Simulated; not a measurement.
# SrCrO3 (Pm-3m): how robust is the cRPA U?

Aim: hold the target of a cRPA run on SrCrO3 (Pm-3m) and move one thing at a time.

Program: an electronic-structure code. Level of theory: constrained RPA on LDA, plane waves, PAW. Results are calculated unless marked as measured.

## Step 1: The starting structure

The structure is cubic, space group Pm-3m (No. 221). Conventional cell: a = 3.820 Å, b = 3.820 Å, c = 3.820 Å, α = 90.00°, β = 90.00°, γ = 90.00°. Sr has 12 O at 2.70 Å nearest. Cr has 6 O at 1.91 Å nearest. Nearest to O lie 2 Cr at 1.91 Å and 4 Sr at 2.70 Å. Farther neighbours and most contacts between anions are not listed.

 The program's search for lower electronic states was switched off, so nothing shows that the state found is the lowest. The default PAW set here is soft_2. Its files were made with PBE.

## Step 2: Base: Cr d, bands v1 to c4, 4×4×4 mesh, medium accuracy

Constrained RPA screens the interaction with every transition except those inside the target bands, which a later many-body model would treat itself.

The input, input.yaml:

```yaml
crystal:
  lattice:
    - [0.0, -3.82, 0.0]
    - [0.0, 0.0, 3.82]
    - [-3.82, 0.0, 0.0]
  atoms:
    - { symbol: Sr, position: [0.0, 0.0, 0.0] }
    - { symbol: Cr, position: [0.5, 0.5, 0.5] }
    - { symbol: O, position: [0.5, 0.5, 0.0] }
    - { symbol: O, position: [0.5, 0.0, 0.5] }
    - { symbol: O, position: [0.0, 0.5, 0.5] }
kpoints:
  mp_grid: { grid: [8, 8, 8] }
hamiltonian:
  xc: lda
scf:
  occupations: { method: gaussian, width: 0.08 }
  n_extra_bands: 19
  max_iter: 150
  lower_state_search: "off"
output:
  crpa:
    kmesh: [4, 4, 4]
    target_bands: [v1, c4]
    projections: [{ species: Cr, l: d, shell: 3 }]
  local_orbitals:
    kmesh: [8, 8, 8]
    orbitals: [{ species: Cr, l: d, shell: 3 }]
    window: { bands: [v1, c4] }
    seedname: lo
```

Run with:

```bash
$ dft run input.yaml --threads 16 --pin off --max-ram 36864MiB --backend cpu --events-out ev --progress --plain --runs-dir out
```

Numbers of over 12 decimals in the logs are rounded to 6 here.

What it wrote:

```text
scf.n_extra_bands = 19 over 21 filled bands (N_el = 42.0): the run solves 40 bands
Engine: dft, x86_64-unknown-linux-gnu
Pseudopotentials: kind: paw
Pseudopotential: Sr, paw, valence charge 10, recommended cutoff 420 eV (normal), Sr.paw
Pseudopotential: Cr, paw, valence charge 14, recommended cutoff 420 eV (normal), Cr.paw
Pseudopotential: O, paw, valence charge 6, recommended cutoff 420 eV (normal), O.paw
Functional definition: SPW92
  exchange = slater_x
  correlation = pw_c
Crystal: 5 atoms, lattice volume = 55.743 Å³
Basis set: ecut = 420 eV, 1045 PW (Γ)
Bands: 40, of which v1, the nominal top of the filled ones, is band 21 counted from 1 (20 counted from 0)
Symmetry: 48 space group operations
Space group: Pm-3m (ITA 221), of the structure as read, at distance tolerance 3.8e-5 Å
k-points: 35 of 512
Non-local potential: Sr, projectors of the file, l = 0: 3, l = 1: 2, l = 2: 2
Non-local potential: Cr, projectors of the file, l = 0: 3, l = 1: 2, l = 2: 3, l = 3: 1
Non-local potential: O, projectors of the file, l = 0: 2, l = 1: 2, l = 2: 1
PAW form: soft (Blöchl's): semilocal exchange-correlation on the pseudo side does not see the compensation charge
PAW frozen core: Sr, regenerated for the run's functional, and the local potential with it (the file was generated under x = pbe(κ = 0.804, μ = 0.219515), c = pbe(β = 0.066725))
PAW frozen core: Cr, regenerated for the run's functional, and the local potential with it (the file was generated under x = pbe(κ = 0.804, μ = 0.219515), c = pbe(β = 0.066725))
PAW frozen core: O, regenerated for the run's functional, and the local potential with it (the file was generated under x = pbe(κ = 0.804, μ = 0.219515), c = pbe(β = 0.066725))
PAW one-centre angular grid: Sr, 110 points (default); XC on 64 Gauss nodes
PAW one-centre angular grid: Cr, 590 points (default); XC on 64 Gauss nodes
PAW one-centre angular grid: O, 110 points (default); XC on 64 Gauss nodes
Initial density: superposition of atomic densities (neutral atoms: chi_scale 0, normalization atom), corrected by the library's trained network
Initial wavefunctions: pseudopotential atomic-orbital guess
Functional: x = slater, c = lda
SCF iter   1: F=—  HF=-8438.134961 eV  |F-HF|=—  |Δ(HF+E_count)|=         —  Δρ=1.88e-2  dr2=1.71e-1  ethr=1.77e-3  ⟨swp⟩=7.5  Hψ=6905  notcnv=0  defer=246
preconditioner: auto → Kerker (q_TF=auto, 2.603 Å⁻¹)  [metal: Δε(μ)=0.087 eV  Ē_g=18.926 eV  σ=0.080 eV  W_gap=0.49  n_scr=18 (ndim 8)  ℏωp=28.1 eV  f_vac=0.000  D(μ)=1.58/eV (n_scr^D=6)]
SCF iter   2: F=—  HF=-8438.104635 eV  |F-HF|=—  |Δ(HF+E_count)|=   3.03e-2  Δρ=1.04e-2  dr2=5.99e-2  ethr=4.07e-4  ⟨swp⟩=2.0  Hψ=1876  notcnv=0  defer=333
[...]
NSCF: frozen V_eff on 38 k-points
NSCF: frozen V_eff on 10 k-points
[...]
cRPA screening: q 1/64
cRPA screening: q 2/64
cRPA screening: q 8/64 (q-point 3)
cRPA screening: q 11/64 (q-point 6)
cRPA screening: q 23/64 (q-point 7)
cRPA screening: q 35/64 (q-point 11)
cRPA screening: q 38/64 (q-point 22)
cRPA screening: q 46/64 (q-point 23)
cRPA screening: q 58/64 (q-point 27)
cRPA screening: q 64/64 (q-point 43)
SCF converged after 6 iterations
Free energy (F): -8438.091227 eV
Harris-Foulkes:  -8438.091227 eV  (|F-HF|=2.67e-8)
Internal energy: -8438.086788 eV  (E = F + TS)
E sigma→0 (E₀):  -8438.089008 eV
Entropy (-TS):   -0.004439 eV (-0.888 meV/atom)
Fermi energy:    11.838399 eV
--- Per-component energies (eV) ---
  E_band       = -264.489963
  E_kinetic    = 1108.493745
  E_local      = -3142.629363  (includes V_loc(G=0)·N_el)
  E_nonlocal   = 435.232673
  E_hartree    = 1170.705558
  E_xc         = -528.722356
  E_vxc        = -620.650665  (∫ρ·V_xc dr)
  E_paw        = -4174.932702  (= ΣΔE_a)
  E_vpaw       = -386.357956  (= ΣTr[D̂ρ^β])
  E_aug_tail   = 0.008101  (compensation charges beyond the density's cutoff)
  E_ewald      = -3307.192468
  E_core_change = 0.950025  (= ΣΔE_core)
  E_smearing   = -0.004439  (= −TS)
  E_closure    = -0.000000  (closes the sum)
  Σ components = -8438.091227   (vs F -8438.091227, Δ=0.00e0)
--- Band table (eV; the first three rows and the last of 35) ---
  k-point 0: bands = [... 17 lower, 9.7761, 9.7761, 9.7761, 10.4584, 10.4584, 10.4584, 12.3689, 12.3689, ... 15 higher]
  k-point 1: bands = [... 17 lower, 9.2521, 9.6050, 9.6050, 10.4711, 10.9356, 10.9356, 12.3722, 12.9151, ... 15 higher]
  k-point 2: bands = [... 17 lower, 8.4611, 9.4376, 9.4376, 10.5023, 11.6490, 11.6490, 12.3785, 13.8042, ... 15 higher]
  k-point 34: bands = [... 17 lower, 10.1997, 10.1997, 10.1997, 12.8332, 12.8332, 12.8332, 16.5903, 16.5903, ... 15 higher]
--- cRPA (band scheme, projected local orbitals): target bands 21..25 (1-based), 5 Wannier function(s), 4×4×4 mesh, 50 bands' worth read of 55 solved, ecut_chi 136.0 eV, v(q+G=0) probe_charge, pair densities all_electron ---
  bands read: the sum over 50 bands ends inside a degenerate multiplet in 7 slots, whose members it reads at an even weight; the widest, k=42: bands 49 to 51 (counted from 1) at 2/3 each
  χ-basis size per q: N_G = 192..211
  window electrons = 2.0000, filled by tetrahedron_uncorrected; constrained ε̄⁻¹(q = 0, 0) head = 0.146621; min gauge Gram eig = 0.5297
  Kanamori averages over each shell's own Wannier functions (sites counted from 0, functions from 1):
    Site 1, 3D, 5 of 5 d orbitals (Wannier functions 1, 2, 3, 4, 5; wannier90's mr 1, 2, 3, 4, 5):
      screened: U = 2.9919 eV, U' = 2.1620 eV, J = 0.3951 eV
      screened d-shell averages: U_bar = F0 = 2.3280 eV, J_bar = 0.5611 eV
      screened, to within: U = 5.3e-3 eV, U' = 5.3e-3 eV, J = 5.3e-4 eV
      screened d-shell averages, to within: U_bar = 4.3e-3 eV, J_bar = 7.8e-4 eV
      bare: V = 16.7955 eV, V' = 15.6204 eV, J = 0.5330 eV
      bare d-shell averages: V_bar = F0 = 15.8554 eV, J_bar = 0.7680 eV
  Hermiticity witness max|P − P†| over intra, direct and exchange elements: 1.24e-14 eV (screened), 1.78e-15 eV (bare)
  Reality witness max|Im| over intra, direct and exchange elements: 7.05e-18 eV (screened), 1.07e-17 eV (bare)
```

The job ended after 15 s (16 threads of Intel Xeon 6975P-C (Granite Rapids), shared host; peak memory 0.8 GiB).

Reading the cycles: dr2 is the Hartree energy of the density residual (eV), the measure of convergence; HF is the Harris–Foulkes estimate of the energy, which meets the free energy F at convergence.

Numbers from this step:

```yaml
u: 2.992 eV
u_prime_inter_orbital: 2.162 eV
j: 0.3951 eV
bare_v: 16.80 eV
bare_j: 0.5330 eV
stated_bound_on_u: 0.005264 eV
u_over_bare_v: 0.1781
electrons_in_the_window: 2.000
head_of_the_constrained_inverse_dielectric_matrix: 0.1466
least_eigenvalue_of_the_projection_s_overlap: 0.5297
target_functions: 5
bands_in_the_sums: 50
r_m_s_miss_of_the_model_bands: 0.003060 eV
width_of_the_target_bands: 6.132 eV
weight_of_the_projected_orbitals_in_the_window: 0.6914
```

On the Cr d shell, screening brings the on-site interaction from 16.8 eV down to U = 2.99 eV.

## Step 3: Changed: 6×6×6 mesh

Edit input.yaml of step 2 so:

```diff
@@ -22,9 +22,4 @@
   crpa:
-    kmesh: [4, 4, 4]
+    kmesh: [6, 6, 6]
     target_bands: [v1, c4]
     projections: [{ species: Cr, l: d, shell: 3 }]
-  local_orbitals:
-    kmesh: [8, 8, 8]
-    orbitals: [{ species: Cr, l: d, shell: 3 }]
-    window: { bands: [v1, c4] }
-    seedname: lo
```

What it wrote:

```text
[...]
Crystal: 5 atoms, lattice volume = 55.743 Å³
Basis set: ecut = 420 eV, 1045 PW (Γ)
Bands: 40, of which v1, the nominal top of the filled ones, is band 21 counted from 1 (20 counted from 0)
Symmetry: 48 space group operations
[...]
k-points: 35 of 512
[...]
SCF iter   1: F=—  HF=-8438.134961 eV  |F-HF|=—  |Δ(HF+E_count)|=         —  Δρ=1.88e-2  dr2=1.71e-1  ethr=1.77e-3  ⟨swp⟩=7.5  Hψ=6905  notcnv=0  defer=246
[...]
SCF iter   6: F=-8438.091227 eV  HF=-8438.091227 eV  |F-HF|=2.67e-8  |Δ(HF+E_count)|=   1.57e-8  Δρ=1.08e-5  dr2=6.80e-8  ethr=2.38e-10  ⟨swp⟩=11.7  Hψ=7517  notcnv=0
SCF 1 converged in 6 iterations: F = -8438.091227 eV  dr2 = 6.80e-8
[...]
NSCF: frozen V_eff on 20 k-points
[...]
cRPA screening: q 1/216
cRPA screening: q 2/216
cRPA screening: q 8/216 (q-point 3)
cRPA screening: q 14/216 (q-point 4)
cRPA screening: q 17/216 (q-point 8)
[...]
E sigma→0 (E₀):  -8438.089008 eV
Entropy (-TS):   -0.004439 eV (-0.888 meV/atom)
Fermi energy:    11.838399 eV
[...]
--- Band table (eV; the first three rows and the last of 35) ---
  k-point 0: bands = [... 17 lower, 9.7761, 9.7761, 9.7761, 10.4584, 10.4584, 10.4584, 12.3689, 12.3689, ... 15 higher]
  k-point 1: bands = [... 17 lower, 9.2521, 9.6050, 9.6050, 10.4711, 10.9356, 10.9356, 12.3722, 12.9151, ... 15 higher]
  k-point 2: bands = [... 17 lower, 8.4611, 9.4376, 9.4376, 10.5023, 11.6490, 11.6490, 12.3785, 13.8042, ... 15 higher]
  k-point 34: bands = [... 17 lower, 10.1997, 10.1997, 10.1997, 12.8332, 12.8332, 12.8332, 16.5903, 16.5903, ... 15 higher]
[...]
χ-basis size per q: N_G = 192..208
[...]
screened: U = 2.9823 eV, U' = 2.1602 eV, J = 0.3909 eV
      screened d-shell averages: U_bar = F0 = 2.3246 eV, J_bar = 0.5554 eV
      screened, to within: U = 5.4e-3 eV, U' = 5.4e-3 eV, J = 5.2e-4 eV
      screened d-shell averages, to within: U_bar = 4.4e-3 eV, J_bar = 7.6e-4 eV
      bare: V = 16.6715 eV, V' = 15.5038 eV, J = 0.5289 eV
      bare d-shell averages: V_bar = F0 = 15.7374 eV, J_bar = 0.7625 eV
[...]
[key lines of the parts left out:]
SCF converged after 6 iterations
Free energy (F): -8438.091227 eV
```

Elapsed: 84 s, on 16 threads; peak memory 0.98 GiB; 17 min of CPU time.

Numbers from this step:

- U: 2.982 eV
- U prime (inter-orbital): 2.160 eV
- J: 0.3909 eV
- bare V: 16.67 eV
- bare J: 0.5289 eV
- stated bound on U: 0.005352 eV
- U over bare V: 0.1789
- electrons in the window: 2
- head of the constrained inverse dielectric matrix: 0.1603
- least eigenvalue of the projection's overlap: 0.5297
- target functions: 5
- bands in the sums: 50
- width of the target bands: 6.132 eV
- weight of the projected orbitals in the window: 0.6914

On the Cr d shell, screening brings the on-site interaction from 16.7 eV down to U = 2.98 eV.

## Step 4: Changed: 2×2×2 mesh

Edit input.yaml of step 3 so:

```diff
@@ -22,3 +22,3 @@
   crpa:
-    kmesh: [6, 6, 6]
+    kmesh: [2, 2, 2]
     target_bands: [v1, c4]
```

What it wrote:

```text
[...]
Crystal: 5 atoms, lattice volume = 55.743 Å³
Basis set: ecut = 420 eV, 1045 PW (Γ)
Bands: 40, of which v1, the nominal top of the filled ones, is band 21 counted from 1 (20 counted from 0)
Symmetry: 48 space group operations
[...]
k-points: 35 of 512
[...]
χ-basis size per q: N_G = 192..208
[...]
screened: U = 3.4760 eV, U' = 2.5655 eV, J = 0.4370 eV
      screened d-shell averages: U_bar = F0 = 2.7476 eV, J_bar = 0.6191 eV
      screened, to within: U = 5.3e-3 eV, U' = 5.2e-3 eV, J = 6.2e-4 eV
      screened d-shell averages, to within: U_bar = 4.1e-3 eV, J_bar = 9.0e-4 eV
      bare: V = 17.9060 eV, V' = 16.6602 eV, J = 0.5739 eV
      bare d-shell averages: V_bar = F0 = 16.9094 eV, J_bar = 0.8231 eV
[...]
[key lines of the parts left out:]
SCF converged after 6 iterations
Free energy (F): -8438.091227 eV
Fermi energy:    11.838399 eV
```

Elapsed: 2.8 s, on 16 threads; peak memory 0.69 GiB.

Numbers from this step:

* U: 3.476 eV
* U prime (inter-orbital): 2.566 eV
* J: 0.4370 eV
* bare V: 17.91 eV
* bare J: 0.5739 eV
* stated bound on U: 0.005223 eV
* U over bare V: 0.1941
* electrons in the window: 2.000
* head of the constrained inverse dielectric matrix: 0.1223
* least eigenvalue of the projection's overlap: 0.5297
* target functions: 5
* bands in the sums: 50
* width of the target bands: 6.132 eV
* weight of the projected orbitals in the window: 0.6914

On the Cr d shell, screening brings the on-site interaction from 17.9 eV down to U = 3.48 eV.

## Step 5: Changed: smooth pair densities

Edit input.yaml of step 4 so:

```diff
@@ -22,4 +22,5 @@
   crpa:
-    kmesh: [2, 2, 2]
+    kmesh: [4, 4, 4]
     target_bands: [v1, c4]
     projections: [{ species: Cr, l: d, shell: 3 }]
+    pair_densities: pseudo
```

What it wrote:

```text
[...]
Crystal: 5 atoms, lattice volume = 55.743 Å³
Basis set: ecut = 420 eV, 1045 PW (Γ)
Bands: 40, of which v1, the nominal top of the filled ones, is band 21 counted from 1 (20 counted from 0)
Symmetry: 48 space group operations
[...]
k-points: 35 of 512
[...]
screened, to within: U = 1.3e-3 eV, U' = 1.3e-3 eV, J = 1.3e-4 eV
      screened d-shell averages, to within: U_bar = 1.1e-3 eV, J_bar = 1.9e-4 eV
      screened, sum over states alone: U = 3.2825 eV, U' = 2.2514 eV, J = 0.4948 eV
      screened d-shell averages, sum over states alone: U_bar = F0 = 2.4576 eV, J_bar = 0.7011 eV
      bare: V = 16.7955 eV, V' = 15.6204 eV, J = 0.5330 eV
      bare d-shell averages: V_bar = F0 = 15.8554 eV, J_bar = 0.7680 eV
[...]
[key lines of the parts left out:]
SCF converged after 6 iterations
Free energy (F): -8438.091227 eV
Fermi energy:    11.838399 eV
```

Wall time 20 s (16 threads); peak memory 0.73 GiB.

Numbers from this step:

```
U                                                 : 3.022 eV
U prime (inter-orbital)                           : 2.157 eV
J                                                 : 0.4124 eV
bare V                                            : 16.80 eV
bare J                                            : 0.5330 eV
stated bound on U                                 : 0.001281 eV
U over bare V                                     : 0.1799
electrons in the window                           : 2.000
head of the constrained inverse dielectric matrix : 0.1467
least eigenvalue of the projection's overlap      : 0.5297
target functions                                  : 5
bands in the sums                                 : 50
width of the target bands                         : 6.132 eV
weight of the projected orbitals in the window    : 0.6914
```

On the Cr d shell, screening brings the on-site interaction from 16.8 eV down to U = 3.02 eV.

[end of part 1 of 2]

[Paths, hosts, dates, memory and timing lines, banners, echoed tables and standing remarks are left out of the program output.]

[Logs are printed without paths, hosts, clocks, repeated set-up lines and the standing remarks that a program may print on its own settings, such as how far it seeks lower states.]

[Runs of the session that timed out or met a known fault of the program may be left out.]

[Hosts, paths, dates, database ids (printed as entryN), source tags and the programs' standing remarks are cut or masked in the printed files.]
